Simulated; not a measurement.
# Lattice dynamics of (AlP)2(GaAs)1 [001] superlattice, started as zinc blende, part 2 of 3

Aim: the vibrations of (AlP)2(GaAs)1 [001] superlattice, started as zinc blende, their spectra, and whether the structure is stable.

DFT PBEsol, scalar-relativistic, plane waves, PAW.

So far: The starting structure; Coarse relaxation; Bringing the structure to rest. The relaxed cell has a, b, c = 3.914, 3.915, 16.551 Å (conventional setting).

The structure was built from a prototype and need not be the compound's stable phase.

### 4. Tight relaxation

Phonons need a cell at rest on their own settings, so the relaxation is repeated with tight tolerances on forces and stress, using the mesh and the filling of the phonon run that follows.

input.yaml reads:

```yaml
crystal:
  lattice:
    - [2.7682875414, 2.7682875414, 0.0]
    - [-2.7678005781, 2.7678005781, 0.0]
    - [2.7680440598, 0.0002434817, 8.2753240443]
  atoms:
    - { symbol: Al, position: [-0.003759293, 0.003759293, 0.007518586] }
    - { symbol: Al, position: [0.3330302252, 0.6669697748, 0.3339395495] }
    - { symbol: As, position: [0.0835784982, 0.4164215018, 0.8328430036] }
    - { symbol: Ga, position: [0.670670929, 0.329329071, 0.658658142] }
    - { symbol: P, position: [0.4146300541, 0.0853699459, 0.1707398918] }
    - { symbol: P, position: [0.7518495866, 0.7481504134, 0.4963008269] }
kpoints:
  mp_grid: { grid: [8, 8, 8] }
hamiltonian:
  xc: pbesol
scf:
  occupations: { method: fixed }
output:
  forces: true
  stress: true
  eigenvalues: true
  write_density: true
  write_potential: true
  elf: true
  volumetric_format: npy
relax:
  adjacent_minimum: "off"
  f_tol: 0.001
  max_steps: 60
  cell: { stress_tol: 0.01 }
```

Launch:

```console
> dft run input.yaml --threads 8 --pin off --max-ram 14336MiB --backend cpu --events-out ev --progress --plain --runs-dir out
```

Numbers of over 12 decimals in the logs are rounded to 6 here.

The log of the run:

```text
[...]
Crystal: 6 atoms, lattice volume = 126.812 Å³
Basis set: ecut = 420 eV, 2527 PW (Γ), exchange–correlation on 54×54×120 points (8 copies of the dense FFT grid, shifted against one another)
Bands: 28, of which v1, the nominal top of the filled ones, is band 22 counted from 1 (21 counted from 0)
Symmetry: 4 space group operations
[...]
k-points: 95 of 512 (time reversal used)
[...]
- [-2.766034, 2.766034, -5.3568676720437514e-17]
    - [2.766261, 0.000226886, 8.285228]
  atoms:
    - { symbol: Al, position: [-0.00375811, 0.00375811, 0.00751622] }
    - { symbol: Al, position: [0.333028, 0.666972, 0.333943] }
    - { symbol: As, position: [0.083592, 0.416408, 0.832815] }
    - { symbol: Ga, position: [0.670678, 0.329322, 0.658643] }
    - { symbol: P, position: [0.414628, 0.085372, 0.170743] }
    - { symbol: P, position: [0.751830, 0.748170, 0.496339] }
[key lines of the parts left out:]
SCF converged after 6 iterations
Free energy (F): -11088.230280 eV
Fermi energy:    6.113838 eV
P = ⅓ Tr σ = -0.0003 GPa (-0.003 kbar)
```

Run time: 18 s. Hardware: 8 threads of Arm Neoverse V2, shared host; peak memory 0.72 GiB.

Step by step:

```csv
step,energy less that of the first step (eV),largest force component (eV/Å),pressure (GPa),volume (Å³)
1,0.0000,0.0029,-0.01,126.81
2,-0.0001,0.0027,0.00,126.80
3,-0.0001,0.0004,0.00,126.80
4*,-0.0001,0.0004,0.00,126.80
```

Relaxation steps marked * repeat the geometry before them on a plane-wave basis chosen anew for their cell, so energy and pressure can jump there.

Forces are held to the 4 operations that the run works with; a distortion that breaks them can't arise in this run.

```csv
"conventional cell, symmetrised",before,after,change
a (Å),3.914,3.912,-0.1 %
b (Å),3.915,3.912,-0.1 %
c (Å),16.551,16.570,+0.1 %
volume (Å³/atom),21.14,21.13,-0.0 %
```

The relaxed structure:

```xyz
6
Lattice="2.7665 2.7665 0.0000 -2.7660 2.7660 0.0000 2.7663 0.0002 8.2852" Properties=species:S:1:pos:R:3 pbc="T T T"
Al    0.0000    0.0000    0.0623
Al    0.0002    2.7663    2.7668
As    1.3832    1.3832    6.9001
Ga    2.7665    2.7665    5.4570
P     1.3832    1.3832    1.4146
P     1.3835    4.1495    4.1123
```

Numbers from this step:

```yaml
pressure: -2.79e-4 GPa
gap_on_the_k_mesh: 1.333 eV
volume_per_atom: 21.13 Å³
direct_gap_on_mesh: 1.529 eV
```

Electrostatic potential energy in the ac plane of the conventional cell at fractional y = 0.500, with atoms of Al and As and Ga and P within 0.2 Å of it. With pseudopotentials it is smooth inside the atoms' cores, unlike the true potential.

Ten even steps from '0' (-43 eV) to '9' (11 eV), each cell a mean:
```
66679999998766
88999999999988
99999999999999
99999999999999
99999877789999
99986100037999
77886200147877
76678888888667
66678999998666
88899999999988
99999999999999
99999999999999
99998777789999
99986799867899
77886688767887
44578888888654
45579999998654
78899999999987
99999999999999
99999999999999
99999866789999
99985100027999
77886311247877
76678888888667
```
Columns run along a (3.9 Å; values clipped at the 3rd and 97th percentile), rows up along c (16.6 Å), edges of the conventional cell, whose origin can differ from the input's. Atoms in or near the plane, at fractional coordinates: Al at (0.00, 0.00), Al at (0.00, 0.67), As at (0.50, 0.42), Ga at (0.00, 0.33), P at (0.50, 0.09), P at (0.50, 0.75).

ELF in the ac plane of the conventional cell at fractional y = 0.500, with atoms of Al and As and Ga and P within 0.2 Å of it. It is the smooth field of the valence electrons, not physical close to the nuclei.

Values, 24 rows by 14 columns, each cell a mean:
```
0.12 0.12 0.18 0.27 0.29 0.26 0.22 0.21 0.23 0.27 0.29 0.23 0.14 0.12
0.35 0.33 0.27 0.18 0.10 0.05 0.03 0.02 0.03 0.07 0.13 0.22 0.29 0.34
0.12 0.10 0.08 0.05 0.03 0.03 0.03 0.03 0.03 0.03 0.04 0.06 0.09 0.11
0.02 0.02 0.03 0.06 0.12 0.19 0.25 0.27 0.23 0.16 0.09 0.04 0.03 0.02
0.03 0.07 0.18 0.36 0.53 0.65 0.71 0.72 0.69 0.61 0.46 0.28 0.13 0.05
0.18 0.33 0.57 0.73 0.74 0.51 0.23 0.18 0.32 0.63 0.75 0.67 0.47 0.25
0.33 0.59 0.84 0.91 0.90 0.74 0.42 0.31 0.54 0.84 0.92 0.90 0.76 0.45
0.10 0.17 0.50 0.79 0.84 0.82 0.77 0.75 0.79 0.83 0.84 0.71 0.34 0.11
0.11 0.10 0.16 0.29 0.34 0.31 0.28 0.27 0.29 0.32 0.33 0.23 0.12 0.11
0.31 0.29 0.24 0.16 0.10 0.05 0.03 0.03 0.04 0.07 0.12 0.20 0.26 0.30
0.11 0.10 0.08 0.05 0.04 0.04 0.05 0.05 0.04 0.04 0.05 0.06 0.09 0.10
0.02 0.03 0.04 0.08 0.17 0.28 0.36 0.38 0.33 0.24 0.13 0.06 0.03 0.02
0.03 0.07 0.19 0.38 0.53 0.60 0.63 0.63 0.62 0.58 0.47 0.30 0.14 0.05
0.16 0.27 0.47 0.59 0.59 0.46 0.29 0.26 0.34 0.52 0.60 0.56 0.39 0.21
0.27 0.35 0.52 0.69 0.70 0.55 0.38 0.34 0.44 0.62 0.72 0.64 0.44 0.30
0.10 0.11 0.23 0.40 0.58 0.64 0.61 0.60 0.63 0.64 0.51 0.32 0.18 0.09
0.09 0.12 0.21 0.25 0.27 0.26 0.22 0.21 0.24 0.27 0.26 0.24 0.17 0.10
0.25 0.24 0.22 0.18 0.12 0.06 0.03 0.03 0.04 0.08 0.15 0.20 0.23 0.24
0.12 0.10 0.08 0.06 0.04 0.04 0.04 0.04 0.04 0.04 0.05 0.07 0.09 0.11
0.02 0.02 0.04 0.08 0.18 0.29 0.38 0.40 0.35 0.25 0.13 0.06 0.03 0.02
0.04 0.08 0.21 0.41 0.59 0.70 0.74 0.74 0.72 0.66 0.52 0.32 0.15 0.06
0.20 0.35 0.59 0.74 0.73 0.46 0.16 0.12 0.25 0.60 0.76 0.69 0.50 0.27
0.30 0.57 0.83 0.91 0.90 0.76 0.47 0.36 0.59 0.85 0.92 0.90 0.75 0.43
0.12 0.14 0.43 0.75 0.81 0.79 0.74 0.72 0.76 0.80 0.81 0.65 0.28 0.10
```
Columns run along a (3.9 Å), rows up along c (16.6 Å), edges of the conventional cell, whose origin can differ from the input's. Atoms in or near the plane, at fractional coordinates: Al at (0.00, 0.00), Al at (0.00, 0.67), As at (0.50, 0.42), Ga at (0.00, 0.33), P at (0.50, 0.09), P at (0.50, 0.75).

Valence density in the ac plane of the conventional cell at fractional y = 0.500, with atoms of Al and As and Ga and P within 0.2 Å of it. It is the smooth field of the valence electrons, not physical close to the nuclei.

Ten steps, logarithmic in the rise over the least value, from '_' (0 e/Å³) to '@' (19 e/Å³), each cell a mean:
```
______________________..____
....______________________..
____________________________
____________________________
________..::::::::....______
____..::::::::..::--::....__
....::::----::::------::....
____..::::::::::::::::....__
______..______________..____
..________________________..
____________________________
____________________________
________..::----::::..______
____..::--**@@@@%%++::....__
::::::::--**%%%%##==--::::::
@@%%==::::::::::::::::--++@@
@@##==::..__________..::++%%
::....________________....::
____________________________
____________________________
______....::::::::::..______
____..::::::::..::--::....__
....::::----::::----::::....
____....::::::::::::::....__
```
Columns run along a (3.9 Å), rows up along c (16.6 Å), edges of the conventional cell, whose origin can differ from the input's. Atoms in or near the plane, at fractional coordinates: Al at (0.00, 0.00), Al at (0.00, 0.67), As at (0.50, 0.42), Ga at (0.00, 0.33), P at (0.50, 0.09), P at (0.50, 0.75).

The largest force component left is 0.43 meV/Å and the pressure is 0.000 GPa, within the tolerances set. The cell now holds 21.13 Å³/atom.

(Continued in part 3 of 3.)

[Logs are printed without paths, hosts, clocks, repeated set-up lines and the standing remarks that a program may print on its own settings, such as how far it seeks lower states.]

[Hosts, paths, dates, database ids (printed as entryN), source tags and the programs' standing remarks are cut or masked in the printed files.]
